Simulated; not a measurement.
# La on Os(0001): change of the work function, part 2 of 4

How does one ordered layer of La (fcc site) change the work function of Os(0001), and what dipole does each adsorbate carry?

Plane-wave DFT, LDA, built-in PAW.

So far, work function, upper face (eV): step 2 (the clean slab) 5.67.

## Step 3: Adsorbate added

System of this step: La/Os(0001). The cell holds 17 atoms: 16 Os and 1 La. Its edges and angles: a = 5.480 Å, b = 5.480 Å, c = 27.681 Å, α = 90.0°, β = 90.0°, γ = 60.0°. Vacuum lies along c.

The clean slab as it ended is repeated in the plane and the adsorbate is set on one face; the cell's size fixes the coverage, and the k-mesh shrinks with it to keep the sampling density about even. Adsorbate and upper layers relax, since the dipole depends on the height.

File input.yaml:

```yaml
crystal:
  lattice:
    - [5.48, 0.0, 0.0]
    - [2.74, 4.7458192128, 0.0]
    - [0.0, 0.0, 27.6812717965]
  atoms:
    - { symbol: Os, position: [0.3333333333, 0.3333333333, 0.3251295701] }
    - { symbol: Os, position: [0.0, 0.0, 0.4032773524] }
    - { symbol: Os, position: [0.3333333333, 0.3333333333, 0.4801690324] }
    - { symbol: Os, position: [0.0, 0.0, 0.5546187291] }
    - { symbol: Os, position: [0.3333333333, 0.8333333333, 0.3251295701] }
    - { symbol: Os, position: [0.0, 0.5, 0.4032773524] }
    - { symbol: Os, position: [0.3333333333, 0.8333333333, 0.4801690324] }
    - { symbol: Os, position: [0.0, 0.5, 0.5546187291] }
    - { symbol: Os, position: [0.8333333333, 0.3333333333, 0.3251295701] }
    - { symbol: Os, position: [0.5, 0.0, 0.4032773524] }
    - { symbol: Os, position: [0.8333333333, 0.3333333333, 0.4801690324] }
    - { symbol: Os, position: [0.5, 0.0, 0.5546187291] }
    - { symbol: Os, position: [0.8333333333, 0.8333333333, 0.3251295701] }
    - { symbol: Os, position: [0.5, 0.5, 0.4032773524] }
    - { symbol: Os, position: [0.8333333333, 0.8333333333, 0.4801690324] }
    - { symbol: Os, position: [0.5, 0.5, 0.5546187291] }
    - { symbol: La, position: [0.1666666667, 0.1666666667, 0.6748704299] }
kpoints:
  mp_grid: { grid: [7, 7, 1] }
hamiltonian:
  xc: lda
scf:
  occupations: { method: fermi_dirac, width: 0.1 }
  convergence: { dr2_threshold: 1.0e-08 }
efield:
  axis: 3
  dipole_correction: true
  ramp_position: 0.97
  ramp_width: 0.06
relax:
  f_tol: 0.02
  max_steps: 60
  constraints: [{ sites: [0, 1, 4, 5, 8, 9, 12, 13] }]
output:
  bader: true
  dos: { projected: true, e_range: [-8, 4] }
  write_potential: true
  write_density: true
  volumetric_format: npy
  elf: true
```

Launch:

```console
$ dft run input.yaml --threads 4 --pin off --max-ram 6144MiB --backend cpu --events-out ev --progress --plain --runs-dir out
```

Numbers of over 12 decimals in the logs are rounded to 6 here.

Log:

```text
La: projections on atomic orbitals take those of the free atom [Kr 4d10] 4f0 5s2 5p6 5d1 6s2, of charge +0.00 (hamiltonian.pseudopotentials.projection_atoms); the dataset's partial waves leave at most 1.9e-5 of an orbital's norm unspanned inside its sphere
[...]
Crystal: 17 atoms, lattice volume = 719.909 Å³
Basis set: ecut = 420 eV, 13971 PW (Γ)
Bands: 161, of which v1, the nominal top of the filled ones, is band 134 counted from 1 (133 counted from 0)
Symmetry: 6 space group operations
[...]
k-points: 8 of 49 (time reversal used)
[...]
SCF iter   1: F=—  HF=-183959.843551 eV  |F-HF|=—  |Δ(HF+E_count)|=         —  Δρ=1.83e-2  dr2=1.73e1  ethr=1.77e-3  p=0.456 e·Å  D=1.15e-1 V/Å  ΔV_dip=-3.17 eV  dr2_dipole=9.81e0  V_vac-E_F(+/−)=2.75/5.92 eV  ⟨swp⟩=8.9  Hψ=6126  notcnv=0
[...]
SCF iter  14: F=-183959.688162 eV  HF=-183959.688162 eV  |F-HF|=2.33e-9  |Δ(HF+E_count)|=  5.24e-10  Δρ=4.69e-7  dr2=3.23e-9  ethr=3.75e-12  p=0.384 e·Å  D=9.66e-2 V/Å  ΔV_dip=-2.67 eV  dr2_dipole=2.88e-10  V_vac-E_F(+/−)=3.03/5.70 eV  ⟨swp⟩=10.8  Hψ=8795  notcnv=0
SCF 1 converged in 14 iterations: F = -183959.688162 eV  dr2 = 3.23e-9
[...]
relax step   1: F+E_penalty+E_count = -183959.68816244 eV  Δ(F+E_penalty+E_count) = +0.000e0 eV  max|allowed force component| = 2.536e0 eV/Å  Δτ_max = 0.0000 Å  (14 SCF iters, accepted)
[...]
SCF iter  12: F=-183960.298597 eV  HF=-183960.298597 eV  |F-HF|=4.07e-10  |Δ(HF+E_count)|=   1.28e-9  Δρ=2.29e-7  dr2=1.07e-9  ethr=3.75e-12  p=0.395 e·Å  D=9.92e-2 V/Å  ΔV_dip=-2.75 eV  dr2_dipole=5.95e-11  V_vac-E_F(+/−)=2.96/5.71 eV  ⟨swp⟩=11.2  Hψ=9319  notcnv=0
SCF 2 converged in 12 iterations: F = -183960.298597 eV  dr2 = 1.07e-9
relax step   2: F+E_penalty+E_count = -183960.29859671 eV  Δ(F+E_penalty+E_count) = -6.104e-1 eV  max|allowed force component| = 2.849e0 eV/Å  Δτ_max = 0.1969 Å  (12 SCF iters, accepted)
SCF iter   1: F=—  HF=-183960.949819 eV  |F-HF|=—  |Δ(HF+E_count)|=         —  Δρ=4.06e-3  dr2=8.80e-1  ethr=2.90e-3  p=0.395 e·Å  D=9.92e-2 V/Å  ΔV_dip=-2.75 eV  dr2_dipole=9.83e-3  V_vac-E_F(+/−)=2.98/5.72 eV  ⟨swp⟩=3.2  Hψ=2338  notcnv=0
[...]
SCF iter  11: F=-183960.899350 eV  HF=-183960.899350 eV  |F-HF|=4.07e-10  |Δ(HF+E_count)|=   1.54e-8  Δρ=8.26e-7  dr2=8.35e-9  ethr=3.75e-12  p=0.413 e·Å  D=1.04e-1 V/Å  ΔV_dip=-2.87 eV  dr2_dipole=2.75e-10  V_vac-E_F(+/−)=2.84/5.71 eV  ⟨swp⟩=9.9  Hψ=10118  notcnv=0
SCF 3 converged in 11 iterations: F = -183960.899350 eV  dr2 = 8.35e-9
relax step   3: F+E_penalty+E_count = -183960.89935050 eV  Δ(F+E_penalty+E_count) = -6.008e-1 eV  max|allowed force component| = 2.989e0 eV/Å  Δτ_max = 0.1949 Å  (11 SCF iters, accepted)
[...]
relax step   4: F+E_penalty+E_count = -183961.49327394 eV  Δ(F+E_penalty+E_count) = -5.939e-1 eV  max|allowed force component| = 2.781e0 eV/Å  Δτ_max = 0.1949 Å  (11 SCF iters, accepted)
[...]
relax step   5: F+E_penalty+E_count = -183961.98017938 eV  Δ(F+E_penalty+E_count) = -4.869e-1 eV  max|allowed force component| = 1.718e0 eV/Å  Δτ_max = 0.1985 Å  (11 SCF iters, accepted)
[...]
relax step   6: F+E_penalty+E_count = -183962.20743320 eV  Δ(F+E_penalty+E_count) = -2.273e-1 eV  max|allowed force component| = 2.845e-1 eV/Å  Δτ_max = 0.1949 Å  (10 SCF iters, accepted)
[...]
relax step   7: F+E_penalty+E_count = -183962.23104250 eV  Δ(F+E_penalty+E_count) = -2.361e-2 eV  max|allowed force component| = 2.617e-1 eV/Å  Δτ_max = 0.0818 Å  (10 SCF iters, accepted)
[...]
relax step   8: F+E_penalty+E_count = -183962.24042864 eV  Δ(F+E_penalty+E_count) = -9.386e-3 eV  max|allowed force component| = 2.129e-2 eV/Å  Δτ_max = 0.0174 Å  (9 SCF iters, accepted)
SCF iter   1: F=—  HF=-183962.239136 eV  |F-HF|=—  |Δ(HF+E_count)|=         —  Δρ=7.64e-5  dr2=2.51e-4  ethr=7.68e-7  p=0.478 e·Å  D=1.20e-1 V/Å  ΔV_dip=-3.33 eV  dr2_dipole=8.78e-5  V_vac-E_F(+/−)=2.38/5.71 eV  ⟨swp⟩=2.0  Hψ=1991  notcnv=0
[...]
SCF iter   6: F=-183962.240491 eV  HF=-183962.240491 eV  |F-HF|=1.46e-9  |Δ(HF+E_count)|=   9.43e-9  Δρ=6.57e-7  dr2=5.99e-9  ethr=3.75e-12  p=0.478 e·Å  D=1.20e-1 V/Å  ΔV_dip=-3.32 eV  dr2_dipole=5.41e-12  V_vac-E_F(+/−)=2.38/5.71 eV  ⟨swp⟩=11.5  Hψ=9495  notcnv=0
SCF 9 converged in 6 iterations: F = -183962.240491 eV  dr2 = 5.99e-9
relax step   9: F+E_penalty+E_count = -183962.24049072 eV  Δ(F+E_penalty+E_count) = -6.208e-5 eV  max|allowed force component| = 6.512e-3 eV/Å  Δτ_max = 0.0012 Å  (6 SCF iters, accepted)
NSCF: frozen V_eff on 8 k-points
[...]
SCF converged after 6 iterations
Free energy (F): -183962.240491 eV
[...]
Internal energy: -183961.774470 eV  (E = F + TS)
E sigma→0 (E₀):  -183962.007480 eV
Entropy (-TS):   -0.466021 eV (-27.413 meV/atom)
Fermi energy:    6.050255 eV
Dipole field:    D = 0.120082 V/Å  (p = 0.477743 e·Å, saw-weighted, corrected)
Work function:   Φ+ = 2.3819 eV   Φ− = 5.7059 eV
[...]
--- Forces (eV/Å), atoms counted from 1 ---
  atom   1  Os     0.07843077     0.04528203     1.22141414
  atom   2  Os     0.18731247     0.10814490    -1.13482565
  atom   3  Os    -0.00123125    -0.00071086    -0.00110959
  atom   4  Os    -0.00120090    -0.00069334    -0.00018514
  atom   5  Os    -0.00000000    -0.09056405     1.22141414
  atom   6  Os     0.00000000    -0.21628981    -1.13482565
  atom   7  Os     0.00000000     0.00142172    -0.00110959
  atom   8  Os    -0.00000000     0.00138668    -0.00018514
  atom   9  Os    -0.07843077     0.04528203     1.22141414
  atom  10  Os    -0.18731247     0.10814490    -1.13482565
  atom  11  Os     0.00123125    -0.00071086    -0.00110959
  atom  12  Os     0.00120090    -0.00069334    -0.00018514
  atom  13  Os     0.00000000     0.00000000     0.98341320
  atom  14  Os     0.00000000    -0.00000000    -1.24213322
  atom  15  Os    -0.00000000     0.00000000     0.00651214
  atom  16  Os    -0.00000000     0.00000000    -0.00120946
  atom  17  La     0.00000000    -0.00000000    -0.00160007
  max |Σ_I F_I| component: 8.64e-4 eV/Å
--- Band table (eV; the first three rows and the last of 8) ---
  k-point 0: bands = [... 130 lower, 6.4055, 6.7995, 6.7995, 6.8008, 7.1366, 7.1366, 7.2578, 7.4424, ... 23 higher]
  k-point 1: bands = [... 130 lower, 6.2854, 6.3407, 6.4445, 6.4977, 6.6323, 6.7248, 6.9291, 7.1381, ... 23 higher]
  k-point 2: bands = [... 130 lower, 5.6492, 5.8490, 6.0082, 6.1265, 6.4255, 6.5433, 6.5774, 6.7609, ... 23 higher]
  k-point 7: bands = [... 130 lower, 5.3897, 5.5554, 5.6878, 5.7093, 5.7254, 6.1217, 6.2812, 6.5839, ... 23 higher]
--- Relaxed structure (9 steps of the walk, 9 accepted, 0 SCFs on fresh bases) ---
  F+E_penalty+E_count = -183962.24049072 eV   max|allowed force component| = 6.512e-3 eV/Å
  atoms:
    - { symbol: Os, position: [0.333333, 0.333333, 0.325130] }
    - { symbol: Os, position: [2.66671216701714e-17, 2.6667121670171398e-17, 0.4032773524] }
    - { symbol: Os, position: [0.334258, 0.334258, 0.480107] }
    - { symbol: Os, position: [-0.00605567, -0.00605567, 0.555422] }
    - { symbol: Os, position: [0.333333, 0.833333, 0.325130] }
    - { symbol: Os, position: [8.326672684688674e-17, 0.500000, 0.4032773524] }
    - { symbol: Os, position: [0.334258, 0.831485, 0.480107] }
    - { symbol: Os, position: [-0.00605567, 0.512111, 0.555422] }
    - { symbol: Os, position: [0.833333, 0.333333, 0.325130] }
    - { symbol: Os, position: [0.5, 2.6667121670171398e-17, 0.4032773524] }
    - { symbol: Os, position: [0.831485, 0.334258, 0.480107] }
    - { symbol: Os, position: [0.512111, -0.00605567, 0.555422] }
    - { symbol: Os, position: [0.833333, 0.833333, 0.325130] }
    - { symbol: Os, position: [0.5, 0.500000, 0.4032773524] }
    - { symbol: Os, position: [0.833333, 0.833333, 0.477571] }
    - { symbol: Os, position: [0.5, 0.500000, 0.556591] }
    - { symbol: La, position: [0.166667, 0.166667, 0.637043] }
--- Bader charges: 17 sites ---
  site symbol  charge [e]  shift [e]
     0     Os     -0.0731     0.0001
     1     Os      0.0716     0.0001
     2     Os      0.0449     0.0000
     3     Os     -0.3231     0.0000
     4     Os     -0.0731     0.0001
     5     Os      0.0716     0.0001
     6     Os      0.0449     0.0000
     7     Os     -0.3230     0.0000
     8     Os     -0.0731     0.0001
     9     Os      0.0716     0.0001
    10     Os      0.0449     0.0000
    11     Os     -0.3230     0.0000
    12     Os     -0.0727     0.0001
    13     Os      0.0693     0.0001
    14     Os      0.0740     0.0001
    15     Os     -0.2386     0.0001
    16     La      1.0070     0.0000
  estimated error of the sums over rays = 5.7e-4 e
```

The job ended after 4.8 min (4 threads of Arm Neoverse V2, shared host; peak memory 2.8 GiB; 18 min of CPU time).

The steps of the relaxation:

| step | energy less that of the first step (eV) | largest force component (eV/Å) |
| --- | --- | --- |
| 1 | 0.0000 | 2.5364 |
| 2 | -0.6104 | 2.8487 |
| 3 | -1.2112 | 2.9886 |
| 4 | -1.8051 | 2.7813 |
| 5 | -2.2920 | 1.7180 |
| 6 | -2.5193 | 0.2845 |
| 7 | -2.5429 | 0.2617 |
| 8 | -2.5523 | 0.0213 |
| 9 | -2.5523 | 0.0065 |

Forces are held to the 6 operations that the run works with; a distortion that breaks them can't arise in this run.

The atoms that moved most (Å):

| atom | dx | dy | dz | length |
| --- | --- | --- | --- | --- |
| La17 | 0.000 | 0.000 | -1.047 | 1.047 |
| Os15 | 0.000 | 0.000 | -0.072 | 0.072 |
| Os4 | -0.050 | -0.029 | 0.022 | 0.062 |
| Os8 | 0.000 | 0.057 | 0.022 | 0.062 |
| Os12 | 0.050 | -0.029 | 0.022 | 0.062 |
| Os16 | 0.000 | 0.000 | 0.055 | 0.055 |
| Os7 | 0.000 | -0.009 | -0.002 | 0.009 |
| Os3 | 0.008 | 0.004 | -0.002 | 0.009 |

This step gave:

```yaml
energy_at_zero_smearing: -183962.0075 eV
work_function_upper_face: 2.382 eV
work_function_lower_face: 5.706 eV
dipole_along_the_normal: 0.4777 e·Å
step_between_the_vacuum_levels: -3.324 eV
```

Running mean over 2.16323 Å of the planar mean; the ramp of the sawtooth is left out. Electron's electrostatic potential energy less the Fermi level against z:

z (Å), electron's electrostatic potential energy less the Fermi level (eV) and a bar from the least value:
```
        4        5.7 ##############################
        5        5.7 ##############################
        6        5.6 ##############################
        7        4.4 ############################
        8       -4.8 ##############
        9      -12.0 ##
       10      -12.6 #
       11      -12.9 #
       12      -13.4 
       13      -13.1 #
       14      -13.3 
       15      -12.8 #
       16      -10.3 #####
       17       -3.2 ################
       18       -2.1 ##################
       19        0.2 #####################
       20        2.0 ########################
       21        2.3 #########################
       22        2.4 #########################
       23        2.4 #########################
       24        2.4 #########################
```

The density of states has structure finer than the step of the table below, so its rows give means over 0.25 eV, whole bins alone (the curve runs from -8 to 1.71 eV). Peaks (eV: height): -7.040: 37.9, -4.600: 34.6, -3.190: 46.7, -2.620: 34.7, -2.500: 35.3, -2.410: 41.1, 1.410: 36.0.

The density of states by energy, zero at the Fermi level; means over each step:

energy (eV), density of states (states/eV a cell) and a bar:
```
    -7.75        2.1 
    -7.50        9.0 #######
    -7.25        9.8 ########
    -7.00       13.7 ###########
    -6.75       13.9 ############
    -6.50       14.3 ############
    -6.25       13.4 ###########
    -6.00       16.7 ##############
    -5.75       12.6 ##########
    -5.50        9.2 #######
    -5.25       13.6 ###########
    -5.00       17.8 ###############
    -4.75       17.2 ###############
    -4.50       17.7 ###############
    -4.25       13.3 ###########
    -4.00        6.6 ####
    -3.75       15.7 #############
    -3.50       20.9 ###################
    -3.25       25.8 #######################
    -3.00       19.4 #################
    -2.75       21.3 ###################
    -2.50       32.6 ##############################
    -2.25       26.5 ########################
    -2.00       20.8 ##################
    -1.75       21.4 ###################
    -1.50       16.0 ##############
    -1.25       12.6 ##########
    -1.00       11.5 #########
    -0.75       20.4 ##################
    -0.50       17.3 ###############
    -0.25       13.3 ###########
     0.00       13.4 ###########
     0.25       14.6 ############
     0.50       15.9 ##############
     0.75       14.1 ############
     1.00       13.7 ###########
     1.25       20.0 ##################
     1.50       28.4 ##########################
```

Projected DOS per atom over height of the atomic layer and energy from the Fermi level. Layers: Os4 Os4 Os4 Os4 La from below.

Ten even steps from '_' (0.0 states/eV) to '@' (6.2 states/eV), each cell a mean:
```
::::::..@@
........--
....__..::
..____..::
..__......
::__......
..____....
..........
--....::__
--::::--..
......::__
::::::::__
........__
........__
........__
........__
__....____
........__
__..::____
__....____
__....____
__________
```
Columns: height of the atomic layer (Å) from 9 to 17.6; rows upwards: energy from the Fermi level (eV) from -7.96 to 1.65.

Valence density in the ca plane at fractional y = 0.000, with atoms of Os within 0.2 Å of it. It is the smooth field of the valence electrons, not physical close to the nuclei.

Values in e/Å³, 8 rows by 16 columns, each cell a mean:
```
0.4 0.5 4.0 2.7 0.5 0.4 3.4 3.9 0.2 0.0 0.0 0.0 0.0 0.0 0.0 0.0
1.2 0.6 0.6 0.5 1.0 0.8 0.6 0.6 0.1 0.0 0.0 0.0 0.0 0.0 0.0 0.0
0.9 0.6 1.1 0.8 0.8 0.7 1.0 1.2 0.1 0.0 0.0 0.0 0.0 0.0 0.0 0.0
0.4 0.5 5.1 3.5 0.4 0.4 4.1 4.8 0.3 0.0 0.0 0.0 0.0 0.0 0.0 0.0
0.4 0.5 4.0 2.7 0.4 0.5 2.8 3.3 0.4 0.3 0.1 0.0 0.0 0.0 0.0 0.0
1.1 0.6 0.6 0.5 0.9 0.8 0.5 0.5 0.6 1.0 0.2 0.0 0.0 0.0 0.0 0.0
0.9 0.6 1.1 0.8 0.7 0.7 0.8 0.9 0.5 0.8 0.2 0.0 0.0 0.0 0.0 0.0
0.4 0.5 5.1 3.5 0.4 0.4 3.8 4.4 0.3 0.2 0.0 0.0 0.0 0.0 0.0 0.0
```
Columns run along c (16.0 Å, from fractional 0.31 to 0.89 of the cell), rows up along a (5.5 Å). Atoms in or near the plane, at fractional coordinates: Os at (0.40, 0.00), Os at (0.56, 0.99), Os at (0.40, 0.50), Os at (0.56, 0.51).

ELF in the ca plane at fractional y = 0.000, with atoms of Os within 0.2 Å of it. It is the smooth field of the valence electrons, not physical close to the nuclei.

Ten even steps from '0' (0.00) to '9' (0.86), each cell a mean:
```
44333476763333333675753431000000000000000000
33334356643433333467632331000000000000000000
34433333334334333334433332100000000000000000
35533334443345423344443332100000000000000000
34433333334334333334433332100000000000000000
33334357643433333467632331000000000000000000
44333476763333333675753421000000000000000000
44433475573333333664764421110001100000000000
43333367763433343477754345542111110000000000
33333335433333334344333479974211111000000000
35433333333335423333432589996321111000000000
35433333333335423333333589996321111000000000
33333335533333334344433478974211111000000000
43333367763433343477754345542111110000000000
44433474573333333664764421110001100000000000
```
Columns run along c (16.0 Å, from fractional 0.31 to 0.89 of the cell), rows up along a (5.5 Å). Atoms in or near the plane, at fractional coordinates: Os at (0.40, 0.00), Os at (0.56, 0.99), Os at (0.40, 0.50), Os at (0.56, 0.51).

Electrostatic potential energy in the ca plane at fractional y = 0.000, with atoms of Os within 0.2 Å of it. With pseudopotentials it is smooth inside the atoms' cores, unlike the true potential.

Ten even steps from '0' (-51 eV) to '9' (10 eV), each cell a mean:
```
99998510026899997300048999999999999999999999
87788742258887888621369999999999999999999999
75578887788865688876789999999999999999999999
64468998899754579988899999999999999999999999
75578876788865688866789999999999999999999999
87788742258887888521369999999999999999999999
99998510026899997300048999999999999999999999
99998500016899997300048999999999999999999999
98898620037988898510268887889999999999999999
86688864578876788865688865678999999999999999
64468988889864579988998743468999999999999999
64468988889864579988898743468999999999999999
86688864468876788865688865678999999999999999
98898620037988898510268887889999999999999999
99998500016899997300048999999999999999999999
```
Columns run along c (16.0 Å, from fractional 0.31 to 0.89 of the cell; values clipped at the 3rd and 97th percentile), rows up along a (5.5 Å). Atoms in or near the plane, at fractional coordinates: Os at (0.40, 0.00), Os at (0.56, 0.99), Os at (0.40, 0.50), Os at (0.56, 0.51).

The relaxation took 9 steps and lowered the energy by 2.6 eV; the largest force on the free atoms ends at 0.0065 eV/Å.

By hand: a sheet of dipoles makes a step −p/(ε₀A) in the electron's potential. With e/ε₀ = 180.95 V·Å, p = 0.4777 e·Å and A = 26.01 Å², that is −180.95 × (0.4777) / 26.01 = -3.324 eV, and the two vacuum levels of the run differ by -3.324 eV.

The covered face has 2.38 eV, -3.29 eV against the clean one; the bare back face has moved by -0.02 eV, a measure of how thin the slab is.

## Step 4: Work function against coverage

This step: plane-wave DFT, LDA, built-in PAW; work function against coverage.

The runs are now put side by side.

This step gave:

```
work function of the clean face     : 5.672 eV
largest change of the work function : -3.290 eV
```

Table of work function of the covered face by coverage:

| coverage (adsorbates/nm²) | work function of the covered face (eV) |
| --- | --- |
| 0.00 | 5.67 |
| 3.85 | 2.38 |

The dipole per adsorbate comes from the change of the cell's dipole. Coverage, by row:

| coverage (1/nm²) | coverage (ML) | work function (eV) | change (eV) | dipole per adsorbate, positive end outwards (debye) | mean height of the added atoms over the highest substrate atom (Å) |
| --- | --- | --- | --- | --- | --- |
| 3.845 | 0.25 | 2.382 | -3.29 | 2.257 | 2.227 |

(Continued in part 3 of 4.)

[Logs are printed without paths, hosts, clocks, repeated set-up lines and the standing remarks that a program may print on its own settings, such as how far it seeks lower states.]

[Hosts, paths, dates, database ids (printed as entryN), source tags and the programs' standing remarks are cut or masked in the printed files.]

[Maps of the electrostatic potential energy from the program leave out the sawtooth potential of an applied field or a dipole correction, so their vacuum need not be flat; planar profiles and work functions include it.]

[The density of states shown here was stored with 400 of the rows of the run's finer table, so its peaks can read low, often by over a quarter, or be missed, and its means over a window can be off by a tenth or more.]
